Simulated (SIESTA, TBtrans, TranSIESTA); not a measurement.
# 2 layers of W in Cu(111), on the host's in-plane sites (partly relaxed at zero bias, lead layers held): electron transport, part 3 of 4

A study of how the conductance of 2 layers of W in Cu(111), on the host's in-plane sites (partly relaxed at zero bias, lead layers held) changes with the level of theory. The current runs along the third cell vector; the first and last atoms are layers of the leads.

SIESTA 5.4.2, TranSIESTA 5.4.2 and TBtrans 5.4.2; PBE, numerical atomic orbitals (DZP), PseudoDojo norm-conserving files converted to PSML; periodic bulk run (the session's first sound run).

So far, transmission at the Fermi level: step 5 (transmission at zero bias) 0.425. Also open channels of the lead: step 5 0.802.

In doubt: a PseudoDojo file used here is known to give poor structures and forces (steps 6, 7, 8, 9, 12), which bears on pressures, cells, forces and phonons.

**6. The junction at zero bias, case periodic cell**

This step: PBE, numerical atomic orbitals (DZP), PseudoDojo norm-conserving files converted to PSML; periodic run of the junction (SIESTA 5.4.2).

Changed here: periodic cell. A periodic run needs no contour and no self-energies in its cycle; at zero bias it agrees with the open one where the leads screen well.

DEV.fdf

```
SystemLabel DEV
NumberOfAtoms 15
NumberOfSpecies 2
%block ChemicalSpeciesLabel
  1 29 Cu
  2 74 W
%endblock ChemicalSpeciesLabel
LatticeConstant 1.0 Ang
%block LatticeVectors
  2.573869 0.000000 0.000000
  1.286934 2.229036 0.000000
  0.000000 0.000000 32.925245
%endblock LatticeVectors
AtomicCoordinatesFormat Ang
%block AtomicCoordinatesAndAtomicSpecies
  0.000000 0.000000 1.050777 1
  1.286934 0.743012 3.152332 1
  2.573869 1.486024 5.253887 1
  0.000000 0.000000 7.355289 1
  1.286935 0.743013 9.443582 1
  2.573859 1.486018 11.546787 1
  -0.000001 -0.000001 14.057024 2
  1.286934 0.743013 16.760039 2
  2.573831 1.486001 19.253755 1
  -0.000001 -0.000001 21.379604 1
  1.286934 0.743012 23.468193 1
  2.573869 1.486024 25.570269 1
  0.000000 0.000000 27.671357 1
  1.286934 0.743012 29.772912 1
  2.573869 1.486024 31.874467 1
%endblock AtomicCoordinatesAndAtomicSpecies
XC.Functional GGA
XC.Authors PBE
PAO.BasisSize DZP
PAO.EnergyShift 0.01 Ry
PAO.SplitNorm 0.15
Mesh.Cutoff 300 Ry
ElectronicTemperature 300 K
Spin non-polarized
MaxSCFIterations 200
SCF.MustConverge true
SCF.DM.Tolerance 0.0001
SCF.H.Tolerance 0.001 eV
SCF.Mixer.Method Pulay
SCF.Mixer.Weight 0.05
SCF.Mixer.History 10
WriteMullikenPop 1
%block kgrid.MonkhorstPack
  10 0 0 0.0
  0 10 0 0.0
  0 0 2 0.0
%endblock kgrid.MonkhorstPack
%block TS.Elecs
  Left
  Right
%endblock TS.Elecs
%block TS.Elec.Left
  HS ELEC.TSHS
  DM-init bulk
  chemical-potential Left
  semi-inf-direction -A3
  electrode-position 1
  bulk true
  Eta 0.0001 eV
  Out-of-core true
  tbt.Out-of-core false
%endblock TS.Elec.Left
%block TS.Elec.Right
  HS ELEC.TSHS
  DM-init bulk
  chemical-potential Right
  semi-inf-direction +A3
  electrode-position end -1
  bulk true
  Eta 0.0001 eV
  Out-of-core true
  tbt.Out-of-core false
%endblock TS.Elec.Right
%block TS.ChemPots
  Left
  Right
%endblock TS.ChemPots
%block TS.ChemPot.Left
  mu V/2
  contour.eq
    begin
      C-Left
      T-Left
    end
%endblock TS.ChemPot.Left
%block TS.Contour.C-Left
  part circle
  from -130.0 eV + V/2 to -10 kT + V/2
  points 40
  method g-legendre
%endblock TS.Contour.C-Left
%block TS.Contour.T-Left
  part tail
  from prev to inf
  points 10
  method g-fermi
%endblock TS.Contour.T-Left
%block TS.ChemPot.Right
  mu -V/2
  contour.eq
    begin
      C-Right
      T-Right
    end
%endblock TS.ChemPot.Right
%block TS.Contour.C-Right
  part circle
  from -130.0 eV - V/2 to -10 kT - V/2
  points 40
  method g-legendre
%endblock TS.Contour.C-Right
%block TS.Contour.T-Right
  part tail
  from prev to inf
  points 10
  method g-fermi
%endblock TS.Contour.T-Right
TS.Elecs.Neglect.Principal true
TS.Contours.Eq.Pole 2.5 eV
%block TS.Contours.nEq
  neq
%endblock TS.Contours.nEq
%block TS.Contour.nEq.neq
  part line
  from -|V|/2 - 5 kT to |V|/2 + 5 kT
  delta 0.02 eV
  method mid-rule
%endblock TS.Contour.nEq.neq
Diag.ParallelOverK true
SaveElectrostaticPotential true
DM.UseSaveDM true
SolutionMethod diagon
TS.HS.Save true
```

The run is started by

```sh
$ OMP_NUM_THREADS=1 mpirun -n 4 siesta DEV.fdf > periodic.scf0.out
```

The program printed:

```text
[...]
initatomlists: Number of atoms, orbitals, and projectors:     15   285   298
siesta: k-grid: Number of k-points = 116
Attempting to read DM from file... Failed...
InitMesh: MESH = 24 x 24 x 360 = 207360
[...]
iscf     Eharris(eV)        E_KS(eV)     FreeEng(eV)     dDmax    Ef(eV) dHmax(eV)
[...]
scf:   30   -71182.196763   -71182.196759   -71182.213355  0.000127 -1.359640  0.004312
   scf:   31   -71182.196761   -71182.196760   -71182.213355  0.000032 -1.359740  0.003511
   scf:   32   -71182.196769   -71182.196764   -71182.213356  0.000194 -1.359848  0.002402
   scf:   33   -71182.196768   -71182.196766   -71182.213357  0.000063 -1.359839  0.000934
[...]
SCF Convergence by DM+H criterion
max |DM_out - DM_in|         :     0.0000631274
max |H_out - H_in|      (eV) :     0.0009337009
SCF cycle converged after 33 iterations
siesta:         Total =  -71182.196766
siesta:         Fermi =      -1.359839
Job completed
```

Elapsed: 1.8 min, on 4 MPI ranks of Arm Neoverse V2, shared host; peak memory 0.89 GiB.

Counted from each run's Fermi level, the end layer's on-site energies lie 0.0026 eV from those of the bulk electrode, a small step on average. The largest force on an atom between the electrode layers is 0.67 eV/Å.

**7. Transmission at zero bias, case periodic cell**

This step: PBE, numerical atomic orbitals (DZP), PseudoDojo norm-conserving files converted to PSML; Hamiltonian of the periodic cell between leads' self-energies (TBtrans 5.4.2).

TBT.fdf

```
TS.Voltage 0 eV
TBT.HS DEV.TSHS
%block TBT.k
  20 0 0 0.0
  0 20 0 0.0
  0 0 1 0.0
%endblock TBT.k
%block TBT.Contour.line
  from -0.62 eV to 0.62 eV
  delta 0.04 eV
  method mid-rule
%endblock TBT.Contour.line
TBT.T.Bulk true
TBT.DOS.Gf true
TBT.T.Eig 0
TBT.Elecs.Eta 0.0001 eV
%include DEV.fdf
```

The run is started by

```sh
$ OMP_NUM_THREADS=1 mpirun -n 4 tbtrans TBT.fdf > periodic.tbt0.out
```

The program printed:

```text
[set-up: chosen lines alone; mixer, timer, moment and ruler lines and repeats of a warning are left out throughout]
                           *  WELCOME TO TBtrans  *
reinit: Reading from file TBT.fdf
reinit: System Label: DEV
tbt: Number of transport k-points = 202
tbt: Electronic temperature (reference)             =  300.0000 K
tbt: No applied bias
tbt:           >> Electrodes <<
tbt: >> Left
tbt:   Chemical shift                               =    0.000000 eV
tbt:   Electronic temperature                       =  300.000000 K
[...]
tbt:   Electronic temperature                       =  300.000000 K
tbt:   Electrode self-energy imaginary Eta          =  0.1000E-03 eV
ts:              >> TBtrans contour <<
 Left principal cell is perfect!
 Right principal cell is perfect!
Region (9): [A]-device
  [ 4 -- 12 ]
  [ 1 -- 3 ]
  [ 4 -- 6 ]
  [ 13 -- 15 ]
  [ 10 -- 12 ]
Region (4): [TRI] device region
tbt: [memory] sum of electrode and sparse: 5.305 MB
tbt: Estimated file size of DEV.TBT.nc: 6.892 MB
[...]
Currents (ensure entire Fermi function window):
Left -> Right, V [V] / I [A]:  0.00000     V /  0.00000     A
Left -> Right, V [V] / P [W]:  0.00000     V /  0.00000     W
```

The job ended after 38 s (4 MPI ranks; peak memory 0.19 GiB).

One spin. The transmission by energy, zero at the Fermi level:

```csv
energy (eV),transmission
-0.600,0.352
-0.560,0.354
-0.480,0.369
-0.440,0.377
-0.360,0.383
-0.320,0.414
-0.240,0.452
-0.200,0.452
-0.160,0.444
-0.080,0.424
-0.040,0.429
0.000,0.422
0.040,0.415
0.080,0.410
0.160,0.402
0.200,0.399
0.240,0.396
0.320,0.400
0.360,0.403
0.440,0.404
0.480,0.416
0.520,0.426
0.560,0.417
0.600,0.419
```

The conductance is 0.421 G0, 0.85 % under that of the case PBE, DZP. Per area that is a resistance of 0.00176 Ω µm², or 0.835 fΩ m² once the contact resistance of the lead's 0.8022 channels (thermal mean) is taken off.

**8. The junction at zero bias, case basis SZP, periodic cell**

This step: PBE, numerical atomic orbitals (SZP), PseudoDojo norm-conserving files converted to PSML; periodic run of the junction (SIESTA 5.4.2).

Changed here: basis SZP, periodic cell. A smaller basis is cheaper as a rule and a larger one more complete; the conductance shows what that is worth. The electrode was run again at this level first.

Changes to DEV.fdf since step 6:

```diff
@@ -33,3 +33,3 @@
 XC.Authors PBE
-PAO.BasisSize DZP
+PAO.BasisSize SZP
 PAO.EnergyShift 0.01 Ry
```

The run is started by

```sh
$ OMP_NUM_THREADS=1 mpirun -n 4 siesta DEV.fdf > szp.scf0.out
```

The program printed:

```text
[...]
initatomlists: Number of atoms, orbitals, and projectors:     15   195   298
siesta: k-grid: Number of k-points = 116
Attempting to read DM from file... Failed...
InitMesh: MESH = 24 x 24 x 360 = 207360
[...]
iscf     Eharris(eV)        E_KS(eV)     FreeEng(eV)     dDmax    Ef(eV) dHmax(eV)
[...]
scf:   32   -71177.715943   -71177.715943   -71177.732411  0.000025 -1.461713  0.002738
   scf:   33   -71177.715943   -71177.715943   -71177.732411  0.000011 -1.461863  0.002378
   scf:   34   -71177.715945   -71177.715944   -71177.732411  0.000034 -1.461877  0.001946
   scf:   35   -71177.715945   -71177.715945   -71177.732411  0.000051 -1.461848  0.000818
[...]
SCF Convergence by DM+H criterion
max |DM_out - DM_in|         :     0.0000508218
max |H_out - H_in|      (eV) :     0.0008178384
SCF cycle converged after 35 iterations
siesta:         Total =  -71177.715945
siesta:         Fermi =      -1.461848
Job completed
```

It took 51 s on 4 MPI ranks; peak memory 0.8 GiB.

Counted from each run's Fermi level, the end layer's on-site energies lie 0.0058 eV from those of the bulk electrode, a small step on average. The largest force on an atom between the electrode layers is 0.48 eV/Å.

**9. Transmission at zero bias, case basis SZP, periodic cell**

This step: PBE, numerical atomic orbitals (SZP), PseudoDojo norm-conserving files converted to PSML; Hamiltonian of the periodic cell between leads' self-energies (TBtrans 5.4.2).

TBT.fdf is that of step 7.

The run is started by

```sh
$ OMP_NUM_THREADS=1 mpirun -n 4 tbtrans TBT.fdf > szp.tbt0.out
```

The program printed:

```text
[set-up: chosen lines alone; mixer, timer, moment and ruler lines and repeats of a warning are left out throughout]
                           *  WELCOME TO TBtrans  *
reinit: Reading from file TBT.fdf
reinit: System Label: DEV
tbt: Number of transport k-points = 202
tbt: Electronic temperature (reference)             =  300.0000 K
tbt: No applied bias
tbt:           >> Electrodes <<
tbt: >> Left
tbt:   Chemical shift                               =    0.000000 eV
tbt:   Electronic temperature                       =  300.000000 K
[...]
tbt:   Electronic temperature                       =  300.000000 K
tbt:   Electrode self-energy imaginary Eta          =  0.1000E-03 eV
ts:              >> TBtrans contour <<
 Left principal cell is perfect!
 Right principal cell is perfect!
Region (9): [A]-device
  [ 4 -- 12 ]
  [ 1 -- 3 ]
  [ 4 -- 6 ]
  [ 13 -- 15 ]
  [ 10 -- 12 ]
Region (4): [TRI] device region
tbt: [memory] sum of electrode and sparse: 3.260 MB
tbt: Estimated file size of DEV.TBT.nc: 4.741 MB
[...]
Currents (ensure entire Fermi function window):
Left -> Right, V [V] / I [A]:  0.00000     V /  0.00000     A
Left -> Right, V [V] / P [W]:  0.00000     V /  0.00000     W
```

The job ended after 15 s (4 MPI ranks; peak memory 0.19 GiB).

One spin. Table of transmission by energy, zero at the Fermi level:

```csv
energy (eV),transmission
-0.600,0.345
-0.560,0.346
-0.520,0.348
-0.480,0.347
-0.440,0.363
-0.400,0.370
-0.360,0.376
-0.320,0.404
-0.280,0.434
-0.240,0.449
-0.200,0.450
-0.160,0.444
-0.120,0.434
-0.080,0.426
-0.040,0.420
0.000,0.414
0.040,0.413
0.080,0.408
0.120,0.404
0.160,0.399
0.200,0.395
0.240,0.392
0.280,0.389
0.320,0.397
0.360,0.396
0.400,0.393
0.440,0.392
0.480,0.403
0.520,0.426
0.560,0.397
0.600,0.377
```

The conductance is 0.416 G0, 2.1 % under that of the case PBE, DZP. Per area that is a resistance of 0.00178 Ω µm², or 0.858 fΩ m² once the contact resistance of the lead's 0.8022 channels (thermal mean) is taken off.

**10. Self-consistent junction, 0 V, case functional LDA, periodic cell**

This step: LDA, numerical atomic orbitals (DZP), PseudoDojo norm-conserving files converted to PSML; periodic run of the junction (SIESTA 5.4.2).

Changed here: functional LDA, periodic cell. The functional moves the levels of the channel against the Fermi level. The electrode was run again at this level first.

Changes to DEV.fdf since step 8:

```diff
@@ -31,5 +31,5 @@
 %endblock AtomicCoordinatesAndAtomicSpecies
-XC.Functional GGA
-XC.Authors PBE
-PAO.BasisSize SZP
+XC.Functional LDA
+XC.Authors PW92
+PAO.BasisSize DZP
 PAO.EnergyShift 0.01 Ry
```

The run is started by

```sh
$ OMP_NUM_THREADS=1 mpirun -n 4 siesta DEV.fdf > lda.scf0.out
```

The program printed:

```text
[...]
initatomlists: Number of atoms, orbitals, and projectors:     15   285   298
siesta: k-grid: Number of k-points = 116
Attempting to read DM from file... Failed...
InitMesh: MESH = 24 x 24 x 360 = 207360
[...]
iscf     Eharris(eV)        E_KS(eV)     FreeEng(eV)     dDmax    Ef(eV) dHmax(eV)
[...]
scf:   32   -71132.569813   -71132.569812   -71132.586738  0.000108 -1.757732  0.003633
   scf:   33   -71132.569816   -71132.569814   -71132.586739  0.000187 -1.757929  0.001753
   scf:   34   -71132.569815   -71132.569814   -71132.586739  0.000055 -1.757961  0.001160
   scf:   35   -71132.569815   -71132.569815   -71132.586739  0.000050 -1.757931  0.000785
[...]
SCF Convergence by DM+H criterion
max |DM_out - DM_in|         :     0.0000497361
max |H_out - H_in|      (eV) :     0.0007845778
SCF cycle converged after 35 iterations
siesta:         Total =  -71132.569815
siesta:         Fermi =      -1.757931
Job completed
```

It took 1.9 min on 4 MPI ranks; peak memory 0.89 GiB.

Counted from each run's Fermi level, the end layer's on-site energies lie 5.2e-4 eV from those of the bulk electrode, a small step on average. The largest force on an atom between the electrode layers is 0.63 eV/Å.

**11. T(E) at 0 V, case functional LDA, periodic cell**

This step: LDA, numerical atomic orbitals (DZP), PseudoDojo norm-conserving files converted to PSML; Hamiltonian of the periodic cell between leads' self-energies (TBtrans 5.4.2).

TBT.fdf is that of step 9.

The run is started by

```sh
$ OMP_NUM_THREADS=1 mpirun -n 4 tbtrans TBT.fdf > lda.tbt0.out
```

The program printed:

```text
[set-up: chosen lines alone; mixer, timer, moment and ruler lines and repeats of a warning are left out throughout]
                           *  WELCOME TO TBtrans  *
reinit: Reading from file TBT.fdf
reinit: System Label: DEV
tbt: Number of transport k-points = 202
tbt: Electronic temperature (reference)             =  300.0000 K
tbt: No applied bias
tbt:           >> Electrodes <<
tbt: >> Left
tbt:   Chemical shift                               =    0.000000 eV
tbt:   Electronic temperature                       =  300.000000 K
[...]
tbt:   Electronic temperature                       =  300.000000 K
tbt:   Electrode self-energy imaginary Eta          =  0.1000E-03 eV
ts:              >> TBtrans contour <<
 Left principal cell is perfect!
 Right principal cell is perfect!
Region (9): [A]-device
  [ 4 -- 12 ]
  [ 1 -- 3 ]
  [ 4 -- 6 ]
  [ 13 -- 15 ]
  [ 10 -- 12 ]
Region (4): [TRI] device region
tbt: [memory] sum of electrode and sparse: 5.351 MB
tbt: Estimated file size of DEV.TBT.nc: 6.892 MB
[...]
Currents (ensure entire Fermi function window):
Left -> Right, V [V] / I [A]:  0.00000     V /  0.00000     A
Left -> Right, V [V] / P [W]:  0.00000     V /  0.00000     W
```

Run time: 38 s. Hardware: 4 MPI ranks; peak memory 0.2 GiB.

One spin. The transmission by energy, zero at the Fermi level:

```csv
energy (eV),transmission
-0.600,0.357
-0.560,0.354
-0.520,0.357
-0.480,0.369
-0.440,0.381
-0.400,0.385
-0.360,0.388
-0.320,0.420
-0.280,0.440
-0.240,0.460
-0.200,0.461
-0.160,0.452
-0.120,0.439
-0.080,0.427
-0.040,0.419
0.000,0.420
0.040,0.414
0.080,0.410
0.120,0.406
0.160,0.403
0.200,0.401
0.240,0.399
0.280,0.398
0.320,0.398
0.360,0.407
0.400,0.402
0.440,0.405
0.480,0.414
0.520,0.416
0.560,0.414
0.600,0.451
```

The conductance is 0.418 G0, 1.5 % under that of the case PBE, DZP. Per area that is a resistance of 0.00177 Ω µm², or 0.844 fΩ m² once the contact resistance of the lead's 0.7988 channels (thermal mean) is taken off.

**12. Self-consistent junction, 0 V (run 2)**

This step: PBE, numerical atomic orbitals (DZP), PseudoDojo norm-conserving files converted to PSML; periodic run of the junction (SIESTA 5.4.2).

 The transverse mesh named in this case acts in the transmission step alone.

Changes to DEV.fdf since step 10:

```diff
@@ -31,4 +31,4 @@
 %endblock AtomicCoordinatesAndAtomicSpecies
-XC.Functional LDA
-XC.Authors PW92
+XC.Functional GGA
+XC.Authors PBE
 PAO.BasisSize DZP
```

The run is started by

```sh
$ OMP_NUM_THREADS=1 mpirun -n 4 siesta DEV.fdf > dense.scf0.out
```

The program printed:

```text
[...]
initatomlists: Number of atoms, orbitals, and projectors:     15   285   298
siesta: k-grid: Number of k-points = 116
Attempting to read DM from file... Failed...
InitMesh: MESH = 24 x 24 x 360 = 207360
[...]
iscf     Eharris(eV)        E_KS(eV)     FreeEng(eV)     dDmax    Ef(eV) dHmax(eV)
[...]
scf:   30   -71182.196763   -71182.196759   -71182.213355  0.000127 -1.359640  0.004312
   scf:   31   -71182.196761   -71182.196760   -71182.213355  0.000032 -1.359740  0.003511
   scf:   32   -71182.196769   -71182.196764   -71182.213356  0.000194 -1.359848  0.002402
   scf:   33   -71182.196768   -71182.196766   -71182.213357  0.000063 -1.359839  0.000934
[...]
SCF Convergence by DM+H criterion
max |DM_out - DM_in|         :     0.0000631274
max |H_out - H_in|      (eV) :     0.0009337009
SCF cycle converged after 33 iterations
siesta:         Total =  -71182.196766
siesta:         Fermi =      -1.359839
Job completed
```

Elapsed: 1.8 min, on 4 MPI ranks; peak memory 0.89 GiB.

Counted from each run's Fermi level, the end layer's on-site energies lie 0.0026 eV from those of the bulk electrode, a small step on average. The largest force on an atom between the electrode layers is 0.67 eV/Å.

(Part 3 of 4 ends here.)

[Logs are printed without paths, hosts, clocks, repeated set-up lines and the standing remarks that a program may print on its own settings, such as how far it seeks lower states.]

[Hosts, paths, dates, database ids (printed as entryN), source tags and the programs' standing remarks are cut or masked in the printed files.]

[The hand estimate by Mott's formula is printed only where it lies within 25 % of the full integral.]
